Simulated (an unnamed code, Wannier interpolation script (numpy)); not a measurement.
## 1T PtTe2 monolayer: spin Hall conductivity from Wannier functions

Wanted: a Wannier model of 1T PtTe2 monolayer with spin–orbit coupling and its spin Hall conductivity.

Main program and level: unnamed code; PBE, plane waves, spinors with spin–orbit coupling; Wannier interpolation.

## 1. Starting point

The cell holds 3 atoms: 1 Pt and 2 Te. Cell: a = 3.759 Å, b = 3.759 Å, c = 16.160 Å, α = 90.0°, β = 90.0°, γ = 120.0°. own sheet built from covalent radii, 13 A of vacuum; start for a relaxation. Vacuum lies along c.

 

## 2. Coarse relaxation

The built sheet is only a guess, so atoms and in-plane cell are relaxed first, cheaply: no spin–orbit coupling and a coarse mesh. The height of the cell is held.

input.yaml reads:

```yaml
crystal:
  lattice:
    - [3.75928, 0.0, 0.0]
    - [-1.87964, 3.255632, 0.0]
    - [0.0, 0.0, 16.16]
  atoms:
    - { symbol: Pt, position: [0.0, 0.0, 0.5] }
    - { symbol: Te, position: [0.33333333, 0.66666667, 0.59783434] }
    - { symbol: Te, position: [0.66666667, 0.33333333, 0.40216566] }
kpoints:
  mp_grid: { grid: [5, 5, 1] }
scf:
  occupations: { method: fermi_dirac, width: 0.05 }
  max_iter: 100
hamiltonian:
  xc: pbe
relax:
  adjacent_minimum: "off"
  f_tol: 0.05
  max_steps: 40
  cell: { fix: [c, alpha, beta] }
```

Command:

```bash
$ dft run input.yaml --threads 4 --pin off --max-ram 10240MiB --backend cpu --events-out ev --progress --plain --runs-dir out
```

Numbers of over 12 decimals in the logs are rounded to 6 here.

Log:

```text
Engine: dft, aarch64-unknown-linux-gnu
Pseudopotentials: kind: paw
Pseudopotential: Pt, paw, valence charge 18, recommended cutoff 420 eV (normal), Pt.paw
Pseudopotential: Te, paw, valence charge 16, recommended cutoff 420 eV (normal), Te.paw
Functional definition: PBE
  parameter kappa = 0.804
  parameter beta = 0.066725
  exchange = pbe_x(kappa = kappa, mu = beta*pi^2/3)
[...]
F+E_penalty+E_count = -26483.96792603 eV   max|allowed force component| = 9.629e-3 eV/Å   (the final SCF, on the basis selected at the relaxed cell)
  cell:  # Å, volume = 227.2298 Å³
    - [4.029458, 0, 0]
    - [-2.014729, 3.489613, 0]
    - [0, 0, 16.16]
  atoms:
    - { symbol: Pt, position: [0, 0, 0.5] }
    - { symbol: Te, position: [0.333333, 0.666667, 0.585799] }
    - { symbol: Te, position: [0.666667, 0.333333, 0.414201] }
[key lines of the parts left out:]
SCF converged after 8 iterations
Free energy (F): -26483.967926 eV
Fermi energy:    1.418832 eV
P = ⅓ Tr σ = 0.0169 GPa (0.169 kbar)
```

Run time: 3.6 s. Hardware: 4 threads of Arm Neoverse V2, shared host; peak memory 0.49 GiB.

The steps of the relaxation:

```
step  energy less that of the first step (eV)  largest force component (eV/Å)  pressure (GPa)  volume (Å³)
   1                                   0.0000                          0.2529            1.60       197.78
   2                                  -0.3053                          0.0401            0.74       217.56
   3                                  -0.3293                          0.0816           -0.52       232.35
   4                                  -0.3388                          0.1199            0.17       227.44
   5                                  -0.3402                          0.0100            0.01       227.23
  6*                                  -0.3429                          0.0096            0.02       227.23
```

Relaxation steps marked * repeat the geometry before them on a plane-wave basis chosen anew for their cell, so energy and pressure can jump there.

The run keeps the 12 symmetry operations that it works with, so distortions that break them were not tested.

```
cell as run  before  after  change
      a (Å)   3.759  4.029  +7.2 %
      b (Å)   3.759  4.029  +7.2 %
```

The atoms that moved most (Å, along periodic axes as changes of fractional coordinates times the final cell, across vacuum about the mean position):

```
atom     dx     dy      dz  length
 Te2  0.000  0.000  -0.194   0.194
 Te3  0.000  0.000   0.194   0.194
```

The relaxed structure:

```xyz
3
Lattice="4.0295 0.0000 0.0000 -2.0147 3.4896 0.0000 0.0000 0.0000 16.1600" Properties=species:S:1:pos:R:3
Pt    0.0000    0.0000    8.0800
Te    0.0000    2.3264    9.4665
Te    2.0147    1.1632    6.6935
```

## 3. Relaxation

A finer mesh and a tighter force limit carry the relaxation on; a new start also renews the basis for the changed cell.

input.yaml reads:

```yaml
crystal:
  lattice:
    - [4.0294582264, 0.0, 0.0]
    - [-2.0147291132, 3.4896131875, 0.0]
    - [0.0, 0.0, 16.16]
  atoms:
    - { symbol: Pt, position: [0.0, 0.0, 0.5] }
    - { symbol: Te, position: [0.3333333333, 0.6666666667, 0.5857990471] }
    - { symbol: Te, position: [0.6666666667, 0.3333333333, 0.4142009529] }
kpoints:
  mp_grid: { grid: [7, 7, 1] }
scf:
  occupations: { method: fermi_dirac, width: 0.05 }
  max_iter: 100
hamiltonian:
  xc: pbe
relax:
  adjacent_minimum: "off"
  f_tol: 0.01
  max_steps: 60
  cell: { fix: [c, alpha, beta] }
```

Log:

```text
[...]
Crystal: 3 atoms, lattice volume = 227.230 Å³
Basis set: ecut = 420 eV, 4471 PW (Γ), exchange–correlation on 54×54×240 points (8 copies of the dense FFT grid, shifted against one another)
Bands: 30, of which v1, the nominal top of the filled ones, is band 25 counted from 1 (24 counted from 0)
Symmetry: 12 space group operations
[...]
k-points: 8 of 49
[...]
0.000000       0.000000      -0.013798
  P = ⅓ Tr σ = 0.0110 GPa (0.110 kbar)
--- Relaxed structure (2 steps of the walk, 2 accepted, 1 SCFs on fresh bases) ---
[...]
cell:  # Å, volume = 226.2575 Å³
    - [4.020828, 0.0, 0]
    - [-2.010414, 3.482139, 0]
    - [0, 0, 16.16]
  atoms:
    - { symbol: Pt, position: [0, 0, 0.5] }
    - { symbol: Te, position: [0.333333, 0.666667, 0.586107] }
    - { symbol: Te, position: [0.666667, 0.333333, 0.413893] }
[key lines of the parts left out:]
SCF converged after 6 iterations
Free energy (F): -26484.021876 eV
Fermi energy:    1.482464 eV
```

Elapsed: 2 s, on 4 threads; peak memory 0.52 GiB; 6.9 s of CPU time.

Step by step:

```
step  energy less that of the first step (eV)  largest force component (eV/Å)  pressure (GPa)  volume (Å³)
   1                                   0.0000                          0.0018           -0.05       227.23
   2                                  -0.0002                          0.0070            0.01       226.26
  3*                                  -0.0001                          0.0070            0.01       226.26
```

Relaxation steps marked * repeat the geometry before them on a plane-wave basis chosen anew for their cell, so energy and pressure can jump there.

Forces are held to the 12 operations that the run works with; a distortion that breaks them can't arise in this run.

```
cell as run  before  after  change
      a (Å)   4.029  4.021  -0.2 %
      b (Å)   4.029  4.021  -0.2 %
```

Final coordinates:

```xyz
3
Lattice="4.0208 0.0000 0.0000 -2.0104 3.4821 0.0000 0.0000 0.0000 16.1600" Properties=species:S:1:pos:R:3
Pt    0.0000    0.0000    8.0800
Te    0.0000    2.3214    9.4715
Te    2.0104    1.1607    6.6885
```

The relaxations use PAW potentials, the runs below norm-conserving ones.

## 4. Self-consistent run

Without spin–orbit coupling the spin Hall conductivity of a non-magnetic crystal vanishes, so the run uses two-component states. It also sets the energy scale for the windows of the Wannier step. A path through the zone is solved too, as a test for the model.

input.yaml reads:

```yaml
crystal:
  lattice:
    - [4.0208283308, 0.0, 0.0]
    - [-2.0104141654, 3.4821394787, 0.0]
    - [0.0, 0.0, 16.16]
  atoms:
    - { symbol: Pt, position: [0.0, 0.0, 0.5] }
    - { symbol: Te, position: [0.3333333333, 0.6666666667, 0.5861069047] }
    - { symbol: Te, position: [0.6666666667, 0.3333333333, 0.4138930953] }
kpoints:
  mp_grid: { grid: [6, 6, 1] }
  band_path:
    path:
      - [0.0, 0.0, 0.0]
      - [0.5, 0.0, 0.0]
      - [0.3333333333, 0.3333333333, 0.0]
      - [0.0, 0.0, 0.0]
    npoints: 15
scf:
  occupations: { method: fermi_dirac, width: 0.05 }
  n_extra_bands: 8
  max_iter: 120
hamiltonian:
  xc: pbe
  pseudopotentials: { kind: nc_fr }
magnetization:
  noncollinear: true
  spin_orbit: true
basis:
  ecutwfc: 910.0
output:
  write_bands: true
  eigenvalues: true
checkpoint:
  write: ck
```

Log:

```text
Warning: basis.ecutwfc = 910 eV is below the records' recommended 1142.878222 eV, and the density's cutoff is lower with it unless basis.ecutrho_ratio is high enough to keep the records' density cutoff: compare with a run at a higher cutoff
[...]
non-collinear run that drives no moment, with spin-orbit: no starting moment large enough to seed its density (crystal.atoms[].spin), no starting occupations that ask for one, no magnetisation constraint and no magnetic field, so the semilocal B_xc is pinned to zero
Crystal: 3 atoms, lattice volume = 226.258 Å³
Basis set: ecut = 910 eV, 14035 PW (Γ)
Bands: 58, of which v1, the nominal top of the filled ones, is band 50 counted from 1 (49 counted from 0)
Symmetry: 12 space group operations + 12 with time reversal
[...]
k-points: 7 of 36
Projection manifold: j_resolved (fully-relativistic pseudo-atomic orbitals)
[...]
SCF iter   1: F=—  HF=-9260.808937 eV  |F-HF|=—  |Δ(HF+E_count)|=         —  Δρ=3.64e-2  dr2=2.56e0  dr2_m=0.00e0 (ungated)  ethr=3.10e-3  |M|=0.00e0 ∫|m|=0.00e0 μB  |m|>n=0.0e0 m-floor=0.0e0 τ_xc=0.0e0  β_m=0.30  ⟨swp⟩=13.4  Hψ=1195  notcnv=0
[...]
spin=Noncollinear: Resta preconditioning applied to the charge; magnetization (m_x, m_y, m_z) channels mix plain (no charge-response kernel on spin).
SCF iter   2: F=—  HF=-9260.417398 eV  |F-HF|=—  |Δ(HF+E_count)|=   3.92e-1  Δρ=1.58e-2  dr2=3.62e-1  dr2_m=0.00e0 (ungated)  ethr=3.10e-3  |M|=0.00e0 ∫|m|=0.00e0 μB  |m|>n=0.0e0 m-floor=0.0e0 τ_xc=0.0e0  β_m=0.33  ⟨swp⟩=3.0  Hψ=337  notcnv=0  defer=8
[...]
SCF iter   8: F=-9260.349459 eV  HF=-9260.349459 eV  |F-HF|=3.09e-8  |Δ(HF+E_count)|=   7.05e-7  Δρ=7.34e-6  dr2=7.83e-8  dr2_m=0.00e0 (ungated)  ethr=2.00e-10  |M|=0.00e0 ∫|m|=0.00e0 μB  |m|>n=0.0e0 m-floor=0.0e0 τ_xc=0.0e0  ⟨swp⟩=11.6  Hψ=1116  notcnv=0
SCF 1 converged in 8 iterations: F = -9260.349459 eV  dr2 = 7.83e-8
NSCF: frozen V_eff on 46 k-points
SCF converged after 8 iterations
Magnetization: |M| = 0.0000 μB,  M = (+0.0000, +0.0000, +0.0000) μB
Absolute magnetization: 0.0000 μB (∫|m|)
  site 0: m = (+0.0000, +0.0000, +0.0000) μB, |m| = 0.0000 μB  (R = 1.12 Å)
  site 1: m = (+0.0000, +0.0000, +0.0000) μB, |m| = 0.0000 μB  (R = 1.12 Å)
  site 2: m = (+0.0000, +0.0000, +0.0000) μB, |m| = 0.0000 μB  (R = 1.12 Å)
Free energy (F): -9260.349459 eV
[...]
Internal energy: -9260.349099 eV  (E = F + TS)
E sigma→0 (E₀):  -9260.349279 eV
Entropy (-TS):   -0.000360 eV (-0.120 meV/atom)
Fermi energy:    1.804973 eV
[...]
--- Band table (eV; the first three rows and the last of 7) ---
  k-point 0: bands = [... 46 lower, 1.0790, 1.0790, 1.5686, 1.5686, 3.3732, 3.3732, 3.6239, 3.6239, ... 4 higher]
  k-point 1: bands = [... 46 lower, 0.8332, 0.8332, 1.1690, 1.1690, 2.1773, 2.1773, 3.2129, 3.2129, ... 4 higher]
  k-point 2: bands = [... 46 lower, -0.2656, -0.2656, 0.4464, 0.4464, 2.3677, 2.3677, 3.1823, 3.1823, ... 4 higher]
  k-point 6: bands = [... 46 lower, -0.4293, -0.4293, -0.3556, -0.3556, 2.2128, 2.2128, 2.3015, 2.3015, ... 4 higher]
```

Wall time 65 s (4 threads); peak memory 3 GiB; 4.3 min of CPU time.

Reading the cycles: dr2 is the Hartree energy of the density residual (eV), the measure of convergence; HF is the Harris–Foulkes estimate of the energy, which meets the free energy F at convergence.

Numbers from this step:

| Item | Value |
| --- | --- |
| Fermi energy | 1.805 eV |
| gap, the smaller of mesh and path | 0.379 eV |

The run, held to time reversal, converged; its Fermi energy lies at 1.80 eV on this program's zero.

The cutoff lies under the one recommended for these potentials, to save time; total energies need not be converged at it.

## 5. Topological invariants

The run restarts from the converged density, follows the filled states over planes of the zone, and reads parities where the symmetry of the state allows it.

input.yaml, the sections that differ from step 4:

```yaml
kpoints:
  mp_grid: { grid: [6, 6, 1] }
checkpoint:
  read: ck
output:
  topological_invariants: true
# crystal, scf, hamiltonian, magnetization, basis: as in step 4
```

Log:

```text
[...]
Crystal: 3 atoms, lattice volume = 226.258 Å³
Basis set: ecut = 910 eV, 14035 PW (Γ)
Bands: 58, of which v1, the nominal top of the filled ones, is band 50 counted from 1 (49 counted from 0)
Symmetry: 12 space group operations + 12 with time reversal
[...]
k-points: 7 of 36
[...]
--- Topological invariants of the lowest 50 bands, as many as the electrons (of this functional, at the state reached) ---
  two sampled axes: the sheet's index is ν = 0
  bands 50 and 51 are separated throughout the plane, as estimated from the states at the SCF's k-points
  smallest direct gap kept (no minimum is searched for): 0.8516 eV, known to 1.7e-3 eV, at k = (0.2083, 0.7917, 0.0000) in reciprocal vectors
  plane       ν
  k3 = 0      0
[key lines of the parts left out:]
Converged-ψ floor refinement (derivative, response, wavefunction or occupation consumer): ⟨swp⟩=7.3  Hψ=1811  notcnv=0
SCF converged after 3 iterations
Magnetization: |M| = 0.0000 μB,  M = (+0.0000, +0.0000, +0.0000) μB
Free energy (F): -9260.349459 eV
Fermi energy:    1.805054 eV
```

Elapsed: 49 s, on 4 threads; peak memory 2.2 GiB.

Planes of the zone:

```
normal   place  result
    b3  centre   ν = 0
```

Odd-parity filled bands at the time-reversal-invariant points:

```
              k  odd bands
(0.0, 0.0, 0.0)         24
(0.0, 0.5, 0.0)         24
(0.5, 0.0, 0.0)         24
(0.5, 0.5, 0.0)         24
```

The Z₂ index is 0: no edge states are protected by time reversal.

## 6. Wannier functions

The dense sums are done on a tight-binding model made from this coarse mesh. The frozen window covers the Fermi energy, where the model has to be best; the outer window reaches high to give the trial orbitals states to project on.

Trial orbitals: Pt 6s, Pt 5d, Te 5s and Te 5p (28 spinor functions). The windows are counted from 1.76 eV, midway between the highest filled and the lowest empty state of the run before: outer to 10.0 eV above it, frozen to 2.2 eV.

input.yaml: that of step 5 with these lines changed.

```diff
@@ -25,3 +25,12 @@
   read: ck
+  post_process_only: true
 output:
-  topological_invariants: true
+  wannier:
+    kmesh: [4, 4, 1]
+    projections:
+      - { species: Pt, l: s, shell: 6 }
+      - { species: Pt, l: d, shell: 5 }
+      - { species: Te, l: s, shell: 5 }
+      - { species: Te, l: p, shell: 5 }
+    seedname: w
+    disentanglement: { window: [-11.75, 11.76], frozen_window: [-11.75, 3.99] }
```

Log:

```text
[...]
Crystal: 3 atoms, lattice volume = 226.258 Å³
Basis set: ecut = 910 eV, 14035 PW (Γ)
Bands: 58, of which v1, the nominal top of the filled ones, is band 50 counted from 1 (49 counted from 0)
Symmetry: 12 space group operations + 12 with time reversal
[...]
k-points: 7 of 36
Projection manifold: j_resolved (fully-relativistic pseudo-atomic orbitals)
[...]
SCF 1: post-processed at a frozen density
[...]
WARN: eigensolver did not converge (k=0): 3 band(s) unlocked after 20 sweeps at ethr=4.55e-12 eV (storage-precision floor; scheduled 1.00e-12 eV) (lowest unlocked band 55, counted from 0; max residual 1.97e-4 eV among the unlocked bands, 1.97e-4 eV over every band; other slots of this pass that fall short are told together in one closing line; warning suppressed until the next SCF loop or pass starts)
WARN: eigensolver did not converge in 7 slots of this pass, the one above among them; of largest residual over every band (k=3): 3 band(s) unlocked (lowest unlocked band 55, counted from 0; max residual 9.47e-4 eV among the unlocked bands, 9.47e-4 eV over every band); of lowest unlocked band (k=0): band 55
the Wannier pass solved 7 of the 16 points of its mesh, and has the states at the others by symmetry: states obtained by the crystal's operations at points that were solved too leave a residual of 7.72e-13 eV (read by the count's bands and the next), within 1.11e-5 eV
[...]
post-processed at a frozen density (a non-self-consistent diagonalisation pass)
Frozen density: held to its close (this run's Kohn–Sham map moves it by 1.001 times the closing residual that it is held to, a close tighter than 2.5e-8 e/Å³ being held as that figure; up to 4 times is held)
Magnetization: |M| = 0.0000 μB,  M = (+0.0000, +0.0000, +0.0000) μB
Absolute magnetization: 0.0000 μB (∫|m|)
  site 0: m = (+0.0000, +0.0000, +0.0000) μB, |m| = 0.0000 μB  (R = 1.12 Å)
  site 1: m = (+0.0000, +0.0000, +0.0000) μB, |m| = 0.0000 μB  (R = 1.12 Å)
  site 2: m = (+0.0000, +0.0000, +0.0000) μB, |m| = 0.0000 μB  (R = 1.12 Å)
Free energy (F): -9260.349459 eV
[...]
Internal energy: -9260.349099 eV  (E = F + TS)
E sigma→0 (E₀):  -9260.349279 eV
Entropy (-TS):   -0.000360 eV (-0.120 meV/atom)
Fermi energy:    1.804973 eV
[...]
--- Band table (eV; the first three rows and the last of 7) ---
  k-point 0: bands = [... 46 lower, 1.0790, 1.0790, 1.5686, 1.5686, 3.3732, 3.3732, 3.6239, 3.6239, ... 4 higher]
  k-point 1: bands = [... 46 lower, 0.8332, 0.8332, 1.1690, 1.1690, 2.1773, 2.1773, 3.2129, 3.2129, ... 4 higher]
  k-point 2: bands = [... 46 lower, -0.2656, -0.2656, 0.4464, 0.4464, 2.3677, 2.3677, 3.1823, 3.1823, ... 4 higher]
  k-point 6: bands = [... 46 lower, -0.4293, -0.4293, -0.3556, -0.3556, 2.2128, 2.2128, 2.3015, 2.3015, ... 4 higher]
```

Elapsed: 1.8 min, on 4 threads; peak memory 2.9 GiB.

The run warns that some states missed the solver's threshold; the test on the path below shows whether that reached the model.

The run wrote the overlaps, projections and energies for the next step.

[end of part 1 of 2]

[Logs and program files are shortened in this print: banners, set-up blocks, solver, clock and traceback lines can be left out without a mark of their own.]

[Logs are printed without paths, hosts, clocks, repeated set-up lines and the standing remarks that a program may print on its own settings, such as how far it seeks lower states.]

[Hosts, paths, dates, database ids (printed as entryN), source tags and the programs' standing remarks are cut or masked in the printed files.]

[Where a cell is said to come from a database of computed structures, the database is the Materials Project.]

[Lattice constants of own cells that a recipe calls measured were typed without a cited source.]
